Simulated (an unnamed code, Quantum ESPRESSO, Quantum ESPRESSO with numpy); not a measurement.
# Quantum ESPRESSO and the unnamed code on the carriers of CsH (invented, h-BN type), part 2 of 4

How far can the band-edge numbers of CsH (invented, h-BN type) be trusted? Compute them twice, with different programs.

Quantum ESPRESSO 7.5 and the unnamed code; DFT LDA, scalar-relativistic, plane waves, PseudoDojo stringent norm-conserving pseudopotentials (the session's first sound run).

So far. Step 2 (Ground state, Quantum ESPRESSO): At this level the gap is 2.56 eV on the k-mesh of the self-consistent run, which can miss the band edges.

## 3. Bands over the whole zone, Quantum ESPRESSO

A mesh of 18×18×10 points at fixed density shows where the extrema lie and feeds the interpolation.

nscf.in

```
&control
  verbosity = 'high'
   calculation = 'nscf'
   prefix = 'x'
   outdir = './tmp'
   pseudo_dir = './pseudo'
/
&system
  nbnd = 20
   ibrav = 0
   nat = 4
   ntyp = 2
   ecutwfc = 74.0
   occupations = 'fixed'
/
&electrons
  diago_full_acc = .true.
  diago_thr_init = 1.0d-9
   conv_thr = 1.0d-12
   mixing_beta = 0.7
   electron_maxstep = 100
/
ATOMIC_SPECIES
 Cs    132.9055  Cs.upf
 H       1.0080  H.upf
CELL_PARAMETERS angstrom
     5.091746540    0.000000000    0.000000000
    -2.545873270    4.409581853    0.000000000
     0.000000000    0.000000000    6.076500607
ATOMIC_POSITIONS crystal
 Cs     0.333333333   0.666666667   0.250000000
 Cs     0.666666667   0.333333333   0.750000000
 H      0.666666667   0.333333333   0.250000000
 H      0.333333333   0.666666667   0.750000000
K_POINTS automatic
 18 18 10 0 0 0
```

On the command line:

```bash
OMP_NUM_THREADS=1 mpirun -n 4 pw.x -nk 4 -in nscf.in > nscf.out
```

Log:

```text
[banner, memory and clock lines left out]
Program PWSCF v.7.5

     Atomic positions and unit cell read from directory:
     ./tmp/x.save/

     Message from routine setup:
     using ibrav=0 with symmetry is DISCOURAGED, use correct ibrav instead

     G-vector sticks info

     bravais-lattice index     =            0
     lattice parameter (alat)  =       9.6220  a.u.
     unit-cell volume          =     920.6919 (a.u.)^3
     number of atoms/cell      =            4
     number of atomic types    =            2
     number of electrons       =        20.00
     number of Kohn-Sham states=           20
     kinetic-energy cutoff     =      74.0000  Ry
     charge density cutoff     =     296.0000  Ry
     Exchange-correlation= SLA  PW   NOGX NOGC
                           (   1   4   0   0   0   0   0)

     celldm(1)=   9.622006  celldm(2)=   0.000000  celldm(3)=   0.000000
     celldm(4)=   0.000000  celldm(5)=   0.000000  celldm(6)=   0.000000

     crystal axes: (cart. coord. in units of alat)
               a(1) = (   1.000000   0.000000   0.000000 )
               a(2) = (  -0.500000   0.866025   0.000000 )
               a(3) = (   0.000000   0.000000   1.193402 )

     reciprocal axes: (cart. coord. in units 2 pi/alat)
               b(1) = (  1.000000  0.577350 -0.000000 )
               b(2) = (  0.000000  1.154701  0.000000 )
               b(3) = (  0.000000 -0.000000  0.837941 )

     PseudoPot. # 1 for Cs read from file:
     ./pseudo/Cs.upf
     Pseudo is Norm-conserving + core correction, Zval =  9.0
     Using radial grid of 2328 points,  8 beta functions with:
                l(1) =   0
                l(2) =   0
                l(3) =   1
                l(4) =   1
                l(5) =   2
                l(6) =   2
                l(7) =   3
                l(8) =   3

     PseudoPot. # 2 for H  read from file:
     ./pseudo/H.upf
     Pseudo is Norm-conserving, Zval =  1.0
     Using radial grid of 1180 points,  3 beta functions with:
                l(1) =   0
                l(2) =   0
                l(3) =   1

     atomic species   valence    mass     pseudopotential
     Cs                9.00   132.90550     Cs( 1.00)
     H                 1.00     1.00800     H ( 1.00)

     24 Sym. Ops., with inversion, found (12 have fractional translation)

   Cartesian axes

     site n.     atom                  positions (alat units)
         1        Cs     tau(   1) = (  -0.0000000   0.5773503   0.2983505  )
         2        Cs     tau(   2) = (   0.5000000   0.2886751   0.8950515  )
         3        H      tau(   3) = (   0.5000000   0.2886751   0.2983505  )
         4        H      tau(   4) = (  -0.0000000   0.5773503   0.8950515  )

   Crystallographic axes

     site n.     atom                  positions (cryst. coord.)
         1        Cs     tau(   1) = (  0.3333333  0.6666667  0.2500000  )
         2        Cs     tau(   2) = (  0.6666667  0.3333333  0.7500000  )
         3        H      tau(   3) = (  0.6666667  0.3333333  0.2500000  )
         4        H      tau(   4) = (  0.3333333  0.6666667  0.7500000  )

     number of k points=   222
                       cart. coord. in units 2pi/alat
        k(    1) = (   0.0000000   0.0000000   0.0000000), wk =   0.0006173
        k(    2) = (   0.0000000   0.0000000   0.0837941), wk =   0.0012346
        k(    3) = (   0.0000000   0.0000000   0.1675881), wk =   0.0012346
        k(    4) = (   0.0000000   0.0000000   0.2513822), wk =   0.0012346
        k(    5) = (   0.0000000   0.0000000   0.3351762), wk =   0.0012346
        k(    6) = (   0.0000000   0.0000000  -0.4189703), wk =   0.0006173
        [...]

                       cryst. coord.
        k(    1) = (   0.0000000   0.0000000   0.0000000), wk =   0.0006173
        k(    2) = (   0.0000000   0.0000000   0.1000000), wk =   0.0012346
        k(    3) = (   0.0000000   0.0000000   0.2000000), wk =   0.0012346
        k(    4) = (   0.0000000   0.0000000   0.3000000), wk =   0.0012346
        k(    5) = (   0.0000000   0.0000000   0.4000000), wk =   0.0012346
        k(    6) = (   0.0000000   0.0000000  -0.5000000), wk =   0.0006173
        [...]

     Dense  grid:    79089 G-vectors     FFT dimensions: (  54,  54,  64)

     The potential is recalculated from file :
     ./tmp/x.save/charge-density

     Starting wfcs are   12 randomized atomic wfcs +    8 random wfcs

     Band Structure Calculation
     Davidson diagonalization with overlap

     Computing kpt #:     1  of    56 on this pool

     Computing kpt #:     2  of    56 on this pool

     Computing kpt #:     3  of    56 on this pool

     Computing kpt #:     4  of    56 on this pool

     Computing kpt #:     5  of    56 on this pool

     Computing kpt #:     6  of    56 on this pool

     Computing kpt #:     7  of    56 on this pool

     Computing kpt #:     8  of    56 on this pool

     Computing kpt #:     9  of    56 on this pool

     Computing kpt #:    10  of    56 on this pool

     Computing kpt #:    11  of    56 on this pool

     Computing kpt #:    12  of    56 on this pool

     Computing kpt #:    13  of    56 on this pool

     Computing kpt #:    14  of    56 on this pool

     Computing kpt #:    15  of    56 on this pool

     Computing kpt #:    16  of    56 on this pool

[...]
Computing kpt #:    49  of    56 on this pool

     Computing kpt #:    50  of    56 on this pool

     Computing kpt #:    51  of    56 on this pool

     Computing kpt #:    52  of    56 on this pool

     Computing kpt #:    53  of    56 on this pool

     Computing kpt #:    54  of    56 on this pool

     Computing kpt #:    55  of    56 on this pool

     Computing kpt #:    56  of    56 on this pool

     ethr =  1.00E-09,  avg # of iterations = 67.2

     End of band structure calculation

          k = 0.0000 0.0000 0.0000 (  9877 PWs)   bands (ev):

   -18.5615 -18.3978  -5.7585  -5.3394  -5.3394  -5.0272  -5.0272  -4.7998
     1.0749   1.5981   6.6858   6.9542   6.9542   7.8711   7.8711   7.9208
     7.9208   8.5078   9.6079   9.7863

          k = 0.0000 0.0000 0.0838 (  9937 PWs)   bands (ev):

   -18.5575 -18.4019  -5.7433  -5.3319  -5.3319  -5.0350  -5.0350  -4.8354
     1.1432   1.6375   6.7078   6.8634   6.8634   7.7769   7.7769   8.0622
     8.0622   8.2520   9.6952   9.8297

          k = 0.0000 0.0000 0.1676 (  9907 PWs)   bands (ev):

   -18.5460 -18.4136  -5.6973  -5.3102  -5.3102  -5.0576  -5.0576  -4.9334
     1.3294   1.7437   6.7183   6.7183   6.7596   7.4736   7.4736   7.7566
     8.5058   8.5058   9.1240   9.6515

          k = 0.0000 0.0000 0.2514 (  9902 PWs)   bands (ev):

   -18.5280 -18.4318  -5.6204  -5.2762  -5.2762  -5.0927  -5.0927  -5.0725
     1.5815   1.8782   6.6297   6.6297   6.7922   7.1606   7.1606   7.2690
     8.5852   9.0832   9.0832   9.3341

     [... levels at further points cut ...]
          k = 0.3333 0.5774-0.4190 (  9888 PWs)   bands (ev):

   -18.4645 -18.4645  -5.8216  -5.8216  -5.3546  -5.3546  -4.8779  -4.8779
     2.7503   2.7503   6.0056   6.0056   6.1395   6.1395   8.6979   8.6979
     8.7257   8.7257  10.9511  10.9511

     highest occupied, lowest unoccupied level (ev):     2.7503    5.2980

     XML data file, pseudopotentials, collected wavefunctions
```

This step gave:

```yaml
gap_on_the_band_mesh: 2.548 eV
```

## 4. Effective masses, Quantum ESPRESSO

The curvature is taken from levels at small steps around each extremum, in 13 directions and at two step lengths.

bands.in, as its differences from nscf.in of step 3:

```diff
@@ -2,3 +2,3 @@
   verbosity = 'high'
-   calculation = 'nscf'
+   calculation = 'bands'
    prefix = 'x'
@@ -34,3 +34,12 @@
  H      0.333333333   0.666666667   0.750000000
-K_POINTS automatic
- 18 18 10 0 0 0
+K_POINTS crystal
+ 106
+   0.000000000  0.337578883  0.363500135 1
+   0.032415065  0.321371351  0.363500135 1
+   0.000000000  0.365651153  0.363500135 1
+   0.000000000  0.337578883  0.402184339 1
+   0.022920912  0.345968520  0.363500135 1
+   0.022920912  0.306268335  0.363500135 1
+   0.022920912  0.326118427  0.390853998 1
+   0.022920912  0.326118427  0.336146272 1
+      [... 98 more points cut here ...]
```

On the command line:

```bash
OMP_NUM_THREADS=1 mpirun -n 4 pw.x -nk 4 -in bands.in > bands.out
```

Log:

```text
[banner, memory and clock lines left out]
Program PWSCF v.7.5

     Atomic positions and unit cell read from directory:
     ./tmp/x.save/

     Message from routine setup:
     using ibrav=0 with symmetry is DISCOURAGED, use correct ibrav instead

     G-vector sticks info

     bravais-lattice index     =            0
     lattice parameter (alat)  =       9.6220  a.u.
     unit-cell volume          =     920.6919 (a.u.)^3
     number of atoms/cell      =            4
     number of atomic types    =            2
     number of electrons       =        20.00
     number of Kohn-Sham states=           20
     kinetic-energy cutoff     =      74.0000  Ry
     charge density cutoff     =     296.0000  Ry
     Exchange-correlation= SLA  PW   NOGX NOGC
                           (   1   4   0   0   0   0   0)

     celldm(1)=   9.622006  celldm(2)=   0.000000  celldm(3)=   0.000000
     celldm(4)=   0.000000  celldm(5)=   0.000000  celldm(6)=   0.000000

     crystal axes: (cart. coord. in units of alat)
               a(1) = (   1.000000   0.000000   0.000000 )
               a(2) = (  -0.500000   0.866025   0.000000 )
               a(3) = (   0.000000   0.000000   1.193402 )

     reciprocal axes: (cart. coord. in units 2 pi/alat)
               b(1) = (  1.000000  0.577350 -0.000000 )
               b(2) = (  0.000000  1.154701  0.000000 )
               b(3) = (  0.000000 -0.000000  0.837941 )

     PseudoPot. # 1 for Cs read from file:
     ./pseudo/Cs.upf
     Pseudo is Norm-conserving + core correction, Zval =  9.0
     Using radial grid of 2328 points,  8 beta functions with:
                l(1) =   0
                l(2) =   0
                l(3) =   1
                l(4) =   1
                l(5) =   2
                l(6) =   2
                l(7) =   3
                l(8) =   3

     PseudoPot. # 2 for H  read from file:
     ./pseudo/H.upf
     Pseudo is Norm-conserving, Zval =  1.0
     Using radial grid of 1180 points,  3 beta functions with:
                l(1) =   0
                l(2) =   0
                l(3) =   1

     atomic species   valence    mass     pseudopotential
     Cs                9.00   132.90550     Cs( 1.00)
     H                 1.00     1.00800     H ( 1.00)

     24 Sym. Ops., with inversion, found (12 have fractional translation)

   Cartesian axes

     site n.     atom                  positions (alat units)
         1        Cs     tau(   1) = (  -0.0000000   0.5773503   0.2983505  )
         2        Cs     tau(   2) = (   0.5000000   0.2886751   0.8950515  )
         3        H      tau(   3) = (   0.5000000   0.2886751   0.2983505  )
         4        H      tau(   4) = (  -0.0000000   0.5773503   0.8950515  )

   Crystallographic axes

     site n.     atom                  positions (cryst. coord.)
         1        Cs     tau(   1) = (  0.3333333  0.6666667  0.2500000  )
         2        Cs     tau(   2) = (  0.6666667  0.3333333  0.7500000  )
         3        H      tau(   3) = (  0.6666667  0.3333333  0.2500000  )
         4        H      tau(   4) = (  0.3333333  0.6666667  0.7500000  )

     number of k points=   106
                       cart. coord. in units 2pi/alat
        k(    1) = (   0.0000000   0.3898025   0.3045915), wk =   0.0188679
        k(    2) = (   0.0324151   0.3898025   0.3045915), wk =   0.0188679
        k(    3) = (   0.0000000   0.4222176   0.3045915), wk =   0.0188679
        k(    4) = (   0.0000000   0.3898025   0.3370066), wk =   0.0188679
        k(    5) = (   0.0229209   0.4127234   0.3045915), wk =   0.0188679
        k(    6) = (   0.0229209   0.3668816   0.3045915), wk =   0.0188679
        [...]

                       cryst. coord.
        k(    1) = (   0.0000000   0.3375789   0.3635001), wk =   0.0188679
        k(    2) = (   0.0324151   0.3213714   0.3635001), wk =   0.0188679
        k(    3) = (   0.0000000   0.3656512   0.3635001), wk =   0.0188679
        k(    4) = (   0.0000000   0.3375789   0.4021843), wk =   0.0188679
        k(    5) = (   0.0229209   0.3459685   0.3635001), wk =   0.0188679
        k(    6) = (   0.0229209   0.3062683   0.3635001), wk =   0.0188679
        [...]

     Dense  grid:    79089 G-vectors     FFT dimensions: (  54,  54,  64)

     The potential is recalculated from file :
     ./tmp/x.save/charge-density

     Starting wfcs are   12 randomized atomic wfcs +    8 random wfcs

     Band Structure Calculation
     Davidson diagonalization with overlap

     Computing kpt #:     1  of    27 on this pool

     Computing kpt #:     2  of    27 on this pool

     Computing kpt #:     3  of    27 on this pool

     Computing kpt #:     4  of    27 on this pool
     c_bands:  1 eigenvalues not converged

     Computing kpt #:     5  of    27 on this pool

     Computing kpt #:     6  of    27 on this pool

     Computing kpt #:     7  of    27 on this pool

     Computing kpt #:     8  of    27 on this pool

     Computing kpt #:     9  of    27 on this pool

     Computing kpt #:    10  of    27 on this pool

     Computing kpt #:    11  of    27 on this pool

     Computing kpt #:    12  of    27 on this pool

     Computing kpt #:    13  of    27 on this pool

     Computing kpt #:    14  of    27 on this pool

     Computing kpt #:    15  of    27 on this pool

     Computing kpt #:    16  of    27 on this pool

[...]
Computing kpt #:    20  of    27 on this pool

     Computing kpt #:    21  of    27 on this pool

     Computing kpt #:    22  of    27 on this pool

     Computing kpt #:    23  of    27 on this pool

     Computing kpt #:    24  of    27 on this pool

     Computing kpt #:    25  of    27 on this pool

     Computing kpt #:    26  of    27 on this pool

     Computing kpt #:    27  of    27 on this pool

     ethr =  1.00E-09,  avg # of iterations = 68.1

     End of band structure calculation

          k = 0.0000 0.3898 0.3046 (  9891 PWs)   bands (ev):

   -18.4890 -18.4503  -5.7899  -5.6489  -5.3224  -5.1367  -5.0926  -4.9058
     2.3262   2.4144   5.2946   5.6154   7.3297   7.5596   7.9596   7.9643
     9.3698   9.4242  10.2303  10.5601

          k = 0.0324 0.3898 0.3046 (  9901 PWs)   bands (ev):

   -18.4888 -18.4503  -5.7897  -5.6500  -5.3251  -5.1387  -5.0902  -4.9048
     2.3298   2.4175   5.2955   5.6165   7.3192   7.5325   7.9618   7.9898
     9.3555   9.4619  10.2183  10.5445

          k = 0.0000 0.4222 0.3046 (  9899 PWs)   bands (ev):

   -18.4860 -18.4513  -5.8075  -5.6766  -5.3286  -5.1387  -5.0796  -4.9038
     2.3725   2.4482   5.3014   5.6018   7.3922   7.5255   7.9195   8.0931
     9.4264   9.4971  10.1606  10.5777

          k = 0.0000 0.3898 0.3370 (  9899 PWs)   bands (ev):

   -18.4837 -18.4555  -5.7874  -5.6848  -5.2977  -5.1626  -5.0530  -4.9169
     2.3925   2.4576   5.2980   5.5202   7.3893   7.5308   7.8267   7.8447
     9.5409   9.5481  10.2023  10.5070

     [... levels at further points cut ...]
          k = 0.3708 0.5399-0.4564 (  9908 PWs)   bands (ev):

   -18.4657 -18.4636  -5.8212  -5.8127  -5.3893  -5.3086  -4.8909  -4.8795
     2.7255   2.7301   5.8351   5.8880   6.3262   6.3340   8.4684   8.6077
     8.9023   8.9715  10.8520  10.8800

     XML data file, pseudopotentials, collected wavefunctions
```

Numbers from this step:

| Property | Result |
| --- | --- |
| gap | 2.544 eV |
| least direct gap at the extrema | 2.880 eV |

Principal masses from central differences at 0.008 and 0.03 1/Å; none where several bands meet, where no mass tensor could be fitted or where the gap at the point is too small for a parabola; 0.04 and 0.08 1/Å away from Γ, extrapolated to zero step, since the plane-wave count jumps with k. Band extrema:

```
      band          point      k1      k2      k3  valleys in the zone  degeneracy  E - E_VBM (eV)  direct gap there (eV)  m1 (m_e)  m2 (m_e)  m3 (m_e)  DOS mass of one valley (m_e)  conductivity mass (m_e)  non-parabolicity (1/eV)
conduction  (0,0.34,0.36)       0  0.3376  0.3635                   12           1           2.544                   2.88     0.801      2.27      6.92                          2.33                     1.64                        -
   valence              H  0.3333  0.3333    -0.5                    2           2               0                  3.255         -         -         -                             -                        -                        -
```

Cartesian directions of the cell. Directional masses, by row:

| band | point | branch from the edge | offset from the edge (eV) | m along 100 (m_e) | m along 010 (m_e) | m along 001 (m_e) | m along 110 (m_e) | m along 101 (m_e) | m along 011 (m_e) | m along 111 (m_e) |
| --- | --- | --- | --- | --- | --- | --- | --- | --- | --- | --- |
| conduction | (0,0.34,0.36) | 1 | 0 | 6.91 | 0.815 | 2.16 | 1.46 | 3.3 | 1.4 | 1.91 |
| valence | H | 1 | 0 | 1.9 | 1.9 | 0.567 | 1.9 | 0.96 | 0.96 | 1.19 |
| valence | H | 2 | 0 | 1.9 | 1.9 | 0.567 | 1.9 | 0.801 | 0.8 | 0.964 |

The refined gap is 2.544 eV, 13 meV under the value on the ground-state mesh, which misses an extremum. Spin–orbit coupling is left out, and with these heavy atoms it can move the edges and change the masses.

## 5. Transport from the interpolated bands, Quantum ESPRESSO

The bands are interpolated by star functions and summed on a fine mesh. With rigid bands and one relaxation time τ, the Seebeck coefficient is free of τ and the conductivities scale with it.

This step: DFT LDA, scalar-relativistic, plane waves, PseudoDojo stringent norm-conserving pseudopotentials (Quantum ESPRESSO with numpy post-processing).

This step gave:

- hole density-of-states mass at 300 K: 3.44 m_e, all valleys
- electron density-of-states mass at 300 K: 14.7 m_e, all valleys; rough where light
- gap used: 2.544 eV

Mean of the diagonal. Seebeck coefficient against n-type doping:

```
n-type doping (cm^-3)  300 K (μV/K)  600 K (μV/K)  900 K (μV/K)
               1.0e17          -989         -1046         -1069
               1.0e18          -790          -847          -870
               3.0e18          -696          -752          -776
               1.0e19          -592          -649          -672
               3.0e19          -497          -554          -577
               1.0e20          -394          -450          -473
               3.0e20          -300          -356          -378
               1.0e21          -199          -252          -274
```

Mean of the diagonal. Table of Seebeck coefficient by p-type doping:

```
p-type doping (cm^-3)  300 K (μV/K)  600 K (μV/K)  900 K (μV/K)
               1.0e17           849           942           988
               1.0e18           651           743           790
               3.0e18           556           649           695
               1.0e19           453           545           592
               3.0e19           360           451           497
               1.0e20           260           348           394
               3.0e20           175           257           300
               1.0e21          99.9           163           201
```

Settings: bands on 18×18×10 points, 1435 star functions (5 a point), sums on 99×99×72; no shift of the gap.

(Continued in part 3 of 4.)

[Launcher and loader lines and one remark on files are left out of these logs.]

[Logs are printed without paths, hosts, clocks, repeated set-up lines and the standing remarks that a program may print on its own settings, such as how far it seeks lower states.]

[Hosts, paths, dates, database ids (printed as entryN), source tags and the programs' standing remarks are cut or masked in the printed files.]
